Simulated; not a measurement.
# Simulated STM of 2 layers of LiF on Fe(100)

What would an STM show on 2 layers of LiF on Fe(100) at several biases?

Main program and level: unnamed code; plane-wave DFT, PBE-D3(BJ), built-in PAW, in the first sound run; inputs show where later runs differ.

### 1. Starting point

The cell holds 8 atoms: 4 Fe, 2 F and 2 Li. Its edges and angles: a = 2.850 Å, b = 2.850 Å, c = 25.920 Å, α = 90.0°, β = 90.0°, γ = 90.0°. Vacuum lies along c.

### 2. Relaxing the slab

The structure is relaxed first, because levels and dipoles at a surface follow the positions of the outer atoms.

File input.yaml:

```yaml
crystal:
  lattice:
    - [2.84964033, 0.0, 0.0]
    - [0.0, 2.84964033, 0.0]
    - [0.0, 0.0, 25.92]
  atoms:
    - { symbol: Fe, position: [0.5, 0.5, 0.3279320988], spin: 2.5 }
    - { symbol: Fe, position: [0.0, 0.0, 0.3832947531], spin: 2.5 }
    - { symbol: Fe, position: [0.5, 0.5, 0.4386574074], spin: 2.5 }
    - { symbol: Fe, position: [0.0, 0.0, 0.4940200617], spin: 2.5 }
    - { symbol: F, position: [0.0, 0.0, 0.5943287037] }
    - { symbol: Li, position: [0.5, 0.5, 0.5943287037] }
    - { symbol: F, position: [0.5, 0.5, 0.6720679012] }
    - { symbol: Li, position: [0.0, 0.0, 0.6720679012] }
magnetization:
  spin_polarized: true
kpoints:
  mp_grid: { grid: [10, 10, 1] }
hamiltonian:
  xc: pbe
  dispersion: d3bj
scf:
  occupations: { method: fermi_dirac, width: 0.1 }
  convergence: { dr2_threshold: 1.0e-08 }
efield:
  axis: 3
  dipole_correction: true
  ramp_position: 0.97
  ramp_width: 0.06
relax:
  f_tol: 0.015
  max_steps: 90
  constraints: [{ sites: [0, 1] }]
output:
  write_potential: true
  write_density: true
  volumetric_format: npy
```

Launch:

```sh
$ dft run input.yaml --threads 4 --pin off --max-ram 6144MiB --backend cpu --events-out ev --progress --plain --runs-dir out
```

Numbers of over 12 decimals in the logs are rounded to 6 here.

Log:

```text
Engine: dft, x86_64-unknown-linux-gnu
Pseudopotentials: kind: paw
Pseudopotential: Fe, paw, valence charge 16, recommended cutoff 420 eV (normal), Fe.paw
Pseudopotential: F, paw, valence charge 7, recommended cutoff 420 eV (normal), F.paw
Pseudopotential: Li, paw, valence charge 3, recommended cutoff 420 eV (normal), Li.paw
Functional definition: PBE
  parameter kappa = 0.804
  parameter beta = 0.066725
  exchange = pbe_x(kappa = kappa, mu = beta*pi^2/3)
  correlation = pbe_c(beta = beta)
Crystal: 8 atoms, lattice volume = 210.482 Å³
Basis set: ecut = 420 eV, 4131 PW (Γ), exchange–correlation on 40×40×360 points (8 copies of the dense FFT grid, shifted against one another)
Bands: 57, of which v1, the nominal top of the filled ones, is band 42 counted from 1 (41 counted from 0)
Symmetry: 8 space group operations
k-points: 21 of 100
Non-local potential: Fe, projectors of the file, l = 0: 3, l = 1: 2, l = 2: 3, l = 3: 1
Non-local potential: F, projectors of the file, l = 0: 2, l = 1: 2, l = 2: 1
Non-local potential: Li, projectors of the file, l = 0: 3, l = 1: 2, l = 2: 1
PAW form: soft (Blöchl's): semilocal exchange-correlation on the pseudo side does not see the compensation charge
PAW one-centre angular grid: Fe, 590 points (default); XC on 64 Gauss nodes
PAW one-centre angular grid: F, 110 points (default); XC on 64 Gauss nodes
PAW one-centre angular grid: Li, 110 points (default); XC on 64 Gauss nodes
Initial density: superposition of atomic densities (neutral atoms: chi_scale 0, normalization atom)
Starting moments: Σ|m| = 10 μB on 4 of 8 sites
Initial wavefunctions: pseudopotential atomic-orbital guess
Functional: x = pbe(κ = 0.804, μ = 0.219515), c = pbe(β = 0.066725)
SCF iter   1: F=—  HF=-19953.749867 eV  |F-HF|=—  |Δ(HF+E_count)|=         —  Δρ=4.34e-2 (↑2.79e-2 ↓4.34e-2)  dr2=1.34e1  dr2_m=8.36e-1  M=10.122 μB ∫|m|=10.233 μB  β_m=1.00  ethr=3.10e-3  p=-0.000 e·Å  D=-6.32e-7 V/Å  ΔV_dip=0.00 eV  dr2_dipole=5.47e-1  V_vac-E_F(+/−)=7.42/7.42 eV  ⟨swp⟩=10.5  Hψ=11910  notcnv=0  defer=40
Mixer restart at iter 1: flushing history
efield: sawtooth ramp at fractional position 0.9700 (set: `efield.ramp_position`, or a place that a band, a saddle search or an elastic batch's reference lends), width 0.0600; the density the first Hamiltonian is built on has a dipole p = -0.000 e·Å; the dipole correction subtracts the counter field D = -6.32e-7 V/Å, which shifts the + side's vacuum level by +0.00 eV against the − side's; the planar-averaged density in the ramp window peaks in size at 8.9e-6 e/Å³
preconditioner: auto → LDOS  [metal: Δε(μ)=0.003 eV  Ē_g=8.080 eV  σ=0.100 eV  W_gap=0.01  n_scr=46 (ndim 8)  ℏωp=17.0 eV  f_vac=0.524  D(μ)=7.55/eV (n_scr^D=64)]
spin=Collinear: LDOS preconditioning applied to the charge; magnetization (m = ρ↑ − ρ↓) channel mixes plain (no charge-response kernel on spin).
SCF iter   2: F=—  HF=-19951.382165 eV  |F-HF|=—  |Δ(HF+E_count)|=    2.37e0  Δρ=1.30e-2 (↑1.14e-2 ↓1.30e-2)  dr2=2.74e0  dr2_m=9.43e-2  M=10.340 μB ∫|m|=10.632 μB  β_m=0.37  ethr=3.10e-3  p=0.059 e·Å  D=5.10e-2 V/Å  ΔV_dip=-1.32 eV  dr2_dipole=2.96e-1  V_vac-E_F(+/−)=4.68/6.01 eV  ⟨swp⟩=3.0  Hψ=4460  notcnv=0  defer=99
density mixer auto → msr1: a metal under ldos (density of states about μ 1.99 of a free-electron gas's, 46 screened modes)
SCF iter   3: F=—  HF=-19952.211674 eV  |F-HF|=—  |Δ(HF+E_count)|=   8.30e-1  Δρ=6.78e-3 (↑6.78e-3 ↓5.64e-3)  dr2=2.93e-1  dr2_m=2.59e-2  M=10.446 μB ∫|m|=10.852 μB  β_m=0.48  ethr=3.10e-3  p=0.088 e·Å  D=7.58e-2 V/Å  ΔV_dip=-1.97 eV  dr2_dipole=4.74e-2  V_vac-E_F(+/−)=2.76/4.72 eV  ⟨swp⟩=2.9  Hψ=4130  notcnv=0  defer=118
SCF iter   4: F=—  HF=-19952.913823 eV  |F-HF|=—  |Δ(HF+E_count)|=         —  Δρ=8.57e-3 (↑8.57e-3 ↓6.33e-3)  dr2=4.70e-2  dr2_m=9.53e-2  M=10.879 μB ∫|m|=11.335 μB  β_m=0.48  ethr=3.49e-4  p=0.080 e·Å  D=6.88e-2 V/Å  ΔV_dip=-1.78 eV  dr2_dipole=5.05e-7  V_vac-E_F(+/−)=2.28/4.06 eV  ⟨swp⟩=3.2  Hψ=3876  notcnv=0  defer=118
SCF iter   5: F=—  HF=-19953.018080 eV  |F-HF|=—  |Δ(HF+E_count)|=   1.04e-1  Δρ=3.19e-3 (↑3.19e-3 ↓3.05e-3)  dr2=1.23e-2  dr2_m=1.70e-2  M=10.844 μB ∫|m|=11.320 μB  β_m=0.66  ethr=5.60e-5  p=0.076 e·Å  D=6.52e-2 V/Å  ΔV_dip=-1.69 eV  dr2_dipole=2.51e-3  V_vac-E_F(+/−)=2.18/3.87 eV  ⟨swp⟩=2.4  Hψ=4811  notcnv=0  defer=121
SCF iter   6: F=—  HF=-19953.031174 eV  |F-HF|=—  |Δ(HF+E_count)|=   1.31e-2  Δρ=1.48e-3 (↑1.48e-3 ↓1.22e-3)  dr2=2.45e-3  dr2_m=2.85e-3  M=10.877 μB ∫|m|=11.356 μB  β_m=0.65  ethr=1.46e-5  p=0.080 e·Å  D=6.91e-2 V/Å  ΔV_dip=-1.79 eV  dr2_dipole=3.22e-6  V_vac-E_F(+/−)=2.12/3.91 eV  ⟨swp⟩=2.3  Hψ=4291  notcnv=0  defer=121
SCF iter   7: F=—  HF=-19953.031209 eV  |F-HF|=—  |Δ(HF+E_count)|=   3.52e-5  Δρ=4.97e-4 (↑3.95e-4 ↓4.97e-4)  dr2=2.85e-4  dr2_m=3.01e-4  M=10.875 μB ∫|m|=11.356 μB  β_m=0.69  ethr=2.92e-6  p=0.078 e·Å  D=6.69e-2 V/Å  ΔV_dip=-1.73 eV  dr2_dipole=8.86e-6  V_vac-E_F(+/−)=2.18/3.92 eV  ⟨swp⟩=2.1  Hψ=4017  notcnv=0  defer=121
SCF iter   8: F=—  HF=-19953.031360 eV  |F-HF|=—  |Δ(HF+E_count)|=   1.51e-4  Δρ=2.76e-4 (↑2.76e-4 ↓2.57e-4)  dr2=2.22e-4  dr2_m=5.42e-5  M=10.880 μB ∫|m|=11.362 μB  β_m=0.66  ethr=3.39e-7  p=0.079 e·Å  D=6.75e-2 V/Å  ΔV_dip=-1.75 eV  dr2_dipole=5.61e-6  V_vac-E_F(+/−)=2.17/3.92 eV  ⟨swp⟩=3.2  Hψ=4034  notcnv=0  defer=121
SCF iter   9: F=—  HF=-19953.031356 eV  |F-HF|=—  |Δ(HF+E_count)|=   3.61e-6  Δρ=8.38e-5 (↑8.07e-5 ↓8.38e-5)  dr2=3.82e-5  dr2_m=3.42e-6  M=10.881 μB ∫|m|=11.365 μB  β_m=0.74  ethr=2.64e-7  p=0.079 e·Å  D=6.78e-2 V/Å  ΔV_dip=-1.76 eV  dr2_dipole=3.04e-6  V_vac-E_F(+/−)=2.17/3.93 eV  ⟨swp⟩=2.3  Hψ=3446  notcnv=0  defer=115
SCF iter  10: F=—  HF=-19953.031377 eV  |F-HF|=—  |Δ(HF+E_count)|=   2.09e-5  Δρ=4.54e-5 (↑4.42e-5 ↓4.54e-5)  dr2=3.66e-6  dr2_m=2.77e-6  M=10.883 μB ∫|m|=11.366 μB  β_m=0.77  ethr=4.55e-8  p=0.079 e·Å  D=6.78e-2 V/Å  ΔV_dip=-1.76 eV  dr2_dipole=3.80e-8  V_vac-E_F(+/−)=2.18/3.93 eV  ⟨swp⟩=2.0  Hψ=3326  notcnv=0  defer=115
SCF iter  11: F=—  HF=-19953.031378 eV  |F-HF|=—  |Δ(HF+E_count)|=   9.03e-7  Δρ=1.67e-5 (↑1.67e-5 ↓1.50e-5)  dr2=9.26e-7  dr2_m=2.57e-7  M=10.883 μB ∫|m|=11.367 μB  β_m=0.74  ethr=4.36e-9  p=0.079 e·Å  D=6.80e-2 V/Å  ΔV_dip=-1.76 eV  dr2_dipole=7.80e-8  V_vac-E_F(+/−)=2.18/3.94 eV  ⟨swp⟩=2.6  Hψ=4406  notcnv=0  defer=118
[...]
density mixer auto → msr1: a metal under ldos (density of states about μ 1.69 of a free-electron gas's, 46 screened modes)
SCF iter   3: F=—  HF=-19953.097847 eV  |F-HF|=—  |Δ(HF+E_count)|=   2.25e-5  Δρ=6.97e-5 (↑6.97e-5 ↓4.60e-5)  dr2=7.02e-6  dr2_m=4.38e-6  M=10.727 μB ∫|m|=11.214 μB  β_m=0.64  ethr=1.10e-7  p=0.065 e·Å  D=5.58e-2 V/Å  ΔV_dip=-1.45 eV  dr2_dipole=5.87e-7  V_vac-E_F(+/−)=2.48/3.93 eV  ⟨swp⟩=2.0  Hψ=3006  notcnv=0  defer=118
SCF iter   4: F=—  HF=-19953.097853 eV  |F-HF|=—  |Δ(HF+E_count)|=   5.89e-6  Δρ=2.33e-5 (↑2.33e-5 ↓1.44e-5)  dr2=2.07e-6  dr2_m=1.88e-7  M=10.728 μB ∫|m|=11.214 μB  β_m=0.57  ethr=8.36e-9  p=0.065 e·Å  D=5.56e-2 V/Å  ΔV_dip=-1.44 eV  dr2_dipole=1.72e-7  V_vac-E_F(+/−)=2.48/3.93 eV  ⟨swp⟩=2.4  Hψ=4397  notcnv=0  defer=118
SCF iter   5: F=—  HF=-19953.097852 eV  |F-HF|=—  |Δ(HF+E_count)|=   1.57e-7  Δρ=7.40e-6 (↑7.40e-6 ↓6.19e-6)  dr2=8.12e-8  dr2_m=6.12e-8  M=10.727 μB ∫|m|=11.214 μB  β_m=0.62  ethr=2.46e-9  p=0.065 e·Å  D=5.56e-2 V/Å  ΔV_dip=-1.44 eV  dr2_dipole=5.91e-9  V_vac-E_F(+/−)=2.48/3.93 eV  ⟨swp⟩=2.0  Hψ=3846  notcnv=0  defer=118
SCF iter   6: F=—  HF=-19953.097853 eV  |F-HF|=—  |Δ(HF+E_count)|=   7.30e-8  Δρ=5.77e-6 (↑5.77e-6 ↓2.21e-6)  dr2=4.29e-8  dr2_m=2.58e-8  M=10.728 μB ∫|m|=11.214 μB  β_m=0.63  ethr=9.67e-11  p=0.065 e·Å  D=5.56e-2 V/Å  ΔV_dip=-1.44 eV  dr2_dipole=9.15e-10  V_vac-E_F(+/−)=2.48/3.93 eV  ⟨swp⟩=2.7  Hψ=4545  notcnv=0  defer=118
SCF iter   7: F=—  HF=-19953.097853 eV  |F-HF|=—  |Δ(HF+E_count)|=   7.63e-9  Δρ=2.10e-6 (↑2.10e-6 ↓1.15e-6)  dr2=6.94e-9  dr2_m=4.00e-9  M=10.727 μB ∫|m|=11.214 μB  β_m=0.67  ethr=5.11e-11  p=0.065 e·Å  D=5.56e-2 V/Å  ΔV_dip=-1.44 eV  dr2_dipole=1.86e-11  V_vac-E_F(+/−)=2.48/3.93 eV  ⟨swp⟩=2.1  Hψ=3531  notcnv=0  defer=118
SCF iter   8: F=—  HF=-19953.097853 eV  |F-HF|=—  |Δ(HF+E_count)|=   2.55e-9  Δρ=1.36e-6 (↑1.36e-6 ↓4.90e-7)  dr2=4.78e-9  dr2_m=1.11e-9  M=10.728 μB ∫|m|=11.214 μB  β_m=0.60  ethr=8.26e-12  p=0.065 e·Å  D=5.56e-2 V/Å  ΔV_dip=-1.44 eV  dr2_dipole=6.21e-10  V_vac-E_F(+/−)=2.48/3.93 eV  ⟨swp⟩=2.4  Hψ=4147  notcnv=0  defer=118
SCF iter   9: F=—  HF=-19953.097853 eV  |F-HF|=—  |Δ(HF+E_count)|=  8.22e-10  Δρ=1.56e-6 (↑5.44e-7 ↓1.56e-6)  dr2=1.24e-8  dr2_m=6.05e-10  M=10.727 μB ∫|m|=11.214 μB  β_m=0.70  ethr=5.69e-12  p=0.065 e·Å  D=5.56e-2 V/Å  ΔV_dip=-1.44 eV  dr2_dipole=1.12e-10  V_vac-E_F(+/−)=2.48/3.93 eV  ⟨swp⟩=2.0  Hψ=3130  notcnv=0  defer=118
SCF iter  10: F=-19953.097853 eV  HF=-19953.097853 eV  |F-HF|=1.26e-9  |Δ(HF+E_count)|=  1.46e-10  Δρ=5.38e-7 (↑1.97e-7 ↓5.38e-7)  dr2=1.26e-9  dr2_m=8.69e-11  M=10.727 μB ∫|m|=11.214 μB  ethr=5.69e-12  p=0.065 e·Å  D=5.56e-2 V/Å  ΔV_dip=-1.44 eV  dr2_dipole=3.15e-11  V_vac-E_F(+/−)=2.48/3.93 eV  ⟨swp⟩=6.0  Hψ=11767  notcnv=0
WARN: dispersion: an atom stands within reach of a switch of its C6 between two reference coordination numbers of its element: through that C6 alone, e_disp changes by 0.025 eV or more while the distances to its neighbours run over a stretch of 0.05 Å that contains this geometry (sites counted from 0 in the run's list of atoms or, in a supercell that it derives, in that cell's: here a list of 8) — site 0 (Fe): coordination number 5.484 (about 5.00 to 5.97 with every neighbour 0.05 Å farther or nearer), switch near 5.393 between the references 9.138 (weight 1.00) and 1.648 (weight 0.00), e_disp changing by some 0.15 eV. [rest of the remark cut]
SCF 5 converged in 10 iterations: F = -19953.097853 eV  dr2 = 1.26e-9
relax step   5: F+E_penalty+E_count = -19953.09785254 eV  Δ(F+E_penalty+E_count) = -1.092e-4 eV  max|allowed force component| = 7.591e-3 eV/Å  Δτ_max = 0.0096 Å  (10 SCF iters, accepted)
NSCF: frozen V_eff on 21 k-points
the band table was solved once a step of the walk had ended and its energy, with any forces and stress, was formed, with the checks that follow a solve (12574 applications of the Hamiltonian). They found nothing against the state; the energy, forces and stress were not computed again (output.eigenvalues in the input reference)
WARN: The output density's exchange-correlation potential varies sharply where the density is thin. Do not read a vacuum level from v_tot or v_xc, or from such a field of the output density. On a cell that repeats whose density bears no net charge and no dipole along the vacuum's axis use v_es (v_loc + v_h of the components); under efield.dipole_correction with no amplitude use v_es + v_field, which holds any externa [...]
SCF converged after 10 iterations
Magnetization: 10.7275 μB (47.3637 up, 36.6363 down)
Absolute magnetization: 11.2146 μB (∫|ρ↑−ρ↓|, with the PAW one-centre terms)
Spin contamination: 0.2064 ħ² per cell (⟨S²⟩ above its minimum at these occupations)
Per-site moments (μB) at R_I (Å): [(2.939114, 1.020423), (2.462761, 1.020423), (2.373431, 0.998376), (2.818168, 0.962025), (0.022632, 0.811481), (-0.00175607, 0.831302), (0.000432288, 0.831596), (0.000534674, 0.811481)]
Free energy (F): -19953.097853 eV
Harris-Foulkes:  -19953.097853 eV  (|F-HF|=1.26e-9)
Internal energy: -19952.913873 eV  (E = F + TS)
E sigma→0 (E₀):  -19953.005863 eV
Entropy (-TS):   -0.183979 eV (-22.997 meV/atom)
Fermi energy:    3.111839 eV
Dipole field:    D = 0.055588 V/Å  (p = 0.064660 e·Å, saw-weighted, corrected)
Work function:   Φ+ = 2.4843 eV   Φ− = 3.9253 eV
Levels:          The Fermi level and band energies are counted from a zero that moves with the ramp; work functions are not
--- Per-component energies (eV) ---
  E_band       = -2137.071982
  E_kinetic    = 1851.529717
  E_local      = -150217.674880  (includes V_loc(G=0)·N_el)
  E_nonlocal   = 969.303727
  E_hartree    = 73728.223835
  E_xc         = -648.657203
  E_vxc        = -833.855155  (∫ρ·V_xc dr)
  E_paw        = -5917.381411  (= ΣΔE_a)
  E_vpaw       = -1367.603253  (= ΣTr[D̂ρ^β])
  E_aug_tail   = 0.007450  (compensation charges beyond the density's cutoff)
  E_efield     = 0.001797  (sawtooth field / dipole correction)
  E_vefield    = 4.770751  (∫n·V_field dr)
  E_ewald      = 60283.262441
  E_disp       = -1.529347  (pairwise vdW)
  E_smearing   = -0.183979  (= −TS)
  E_closure    = -0.000000  (closes the sum)
  Σ components = -19953.097853   (vs F -19953.097853, Δ=0.00e0)
--- Forces (eV/Å), atoms counted from 1 ---
  atom   1  Fe     0.00000000     0.00000000     0.28808351
  atom   2  Fe     0.00000000     0.00000000    -0.28064054
  atom   3  Fe    -0.00000000     0.00000000    -0.00759060
  atom   4  Fe    -0.00000000     0.00000000    -0.00285799
  atom   5  F     -0.00000000     0.00000000     0.00185241
  atom   6  Li     0.00000000     0.00000000    -0.00369584
  atom   7  F     -0.00000000     0.00000000     0.00319667
  atom   8  Li    -0.00000000     0.00000000     0.00170463
  max |Σ_I F_I| component: 5.22e-5 eV/Å
--- Band table (eV; the first three rows and the last of 42) ---
  k-point 0 ↑: bands = [... 38 lower, 1.1250, 1.1695, 1.3595, 1.3595, 1.5213, 1.8703, 2.0550, 2.4938, ... 11 higher]
  k-point 1 ↑: bands = [... 38 lower, 0.9097, 1.1855, 1.4283, 1.5793, 1.6076, 1.8725, 1.9260, 2.3395, ... 11 higher]
  k-point 2 ↑: bands = [... 38 lower, 0.8395, 1.3609, 1.5255, 1.6668, 1.7723, 1.8376, 1.8586, 2.0315, ... 11 higher]
  k-point 20 ↓: bands = [... 38 lower, 4.4424, 4.6208, 4.9723, 4.9910, 5.0005, 5.0010, 5.1086, 5.1332, ... 11 higher]
--- Relaxed structure (5 steps of the walk, 5 accepted, 0 SCFs on fresh bases) ---
  F+E_penalty+E_count = -19953.09785254 eV   max|allowed force component| = 7.591e-3 eV/Å
  atoms:
    - { symbol: Fe, position: [0.500000, 0.500000, 0.3279320988] }
    - { symbol: Fe, position: [0.0, 0.0, 0.3832947531] }
    - { symbol: Fe, position: [0.500000, 0.500000, 0.439960] }
    - { symbol: Fe, position: [0, 0.0, 0.491688] }
    - { symbol: F, position: [0, 0.0, 0.581664] }
    - { symbol: Li, position: [0.500000, 0.500000, 0.580375] }
    - { symbol: F, position: [0.500000, 0.500000, 0.659996] }
    - { symbol: Li, position: [0, 0.0, 0.657560] }
```

Run time: 66 s. Hardware: 4 threads of Intel Xeon at 2.60GHz (Ice Lake), shared host; peak memory 0.85 GiB; 4.2 min of CPU time.

Step by step:

```tsv
step	energy less that of the first step (eV)	largest force component (eV/Å)
1	0.0000	0.4769
2	-0.0401	0.3130
3	-0.0648	0.0859
4	-0.0664	0.0252
5	-0.0665	0.0076
```

The run keeps the 8 symmetry operations that it works with, so distortions that break them were not tested.

The atoms that moved most (Å):

```tsv
atom	dx	dy	dz	length
Li8	0.000	0.000	-0.376	0.376
Li6	0.000	0.000	-0.362	0.362
F5	0.000	0.000	-0.328	0.328
F7	0.000	0.000	-0.313	0.313
Fe4	0.000	0.000	-0.060	0.060
Fe3	0.000	0.000	0.034	0.034
```

This step gave:

```yaml
energy_at_zero_smearing: -19953.0059 eV
total_moment: 10.73 μB
site_moments: 2.939, 2.463, 2.373, 2.818, 0.02263, -0.001756, 4.32e-4, 5.35e-4 μB
work_function_upper_face: 2.484 eV
work_function_lower_face: 3.925 eV
dipole_along_the_normal: 0.06466 e·Å
step_between_the_vacuum_levels: -1.441 eV
```

Site moment by atom:

```tsv
atom	site moment (μB)
Fe1	2.94
Fe2	2.46
Fe3	2.37
Fe4	2.82
F5	0.02
Li6	0.00
F7	0.00
Li8	0.00
```

The relaxation took 5 steps and lowered the energy by 0.066 eV; the largest force on the free atoms ends at 0.0076 eV/Å.

The work function of the upper face is 2.48 eV.

(Part 1 of 3 ends here.)

[Logs are printed without paths, hosts, clocks, repeated set-up lines and the standing remarks that a program may print on its own settings, such as how far it seeks lower states.]

[Hosts, paths, dates, database ids (printed as entryN), source tags and the programs' standing remarks are cut or masked in the printed files.]
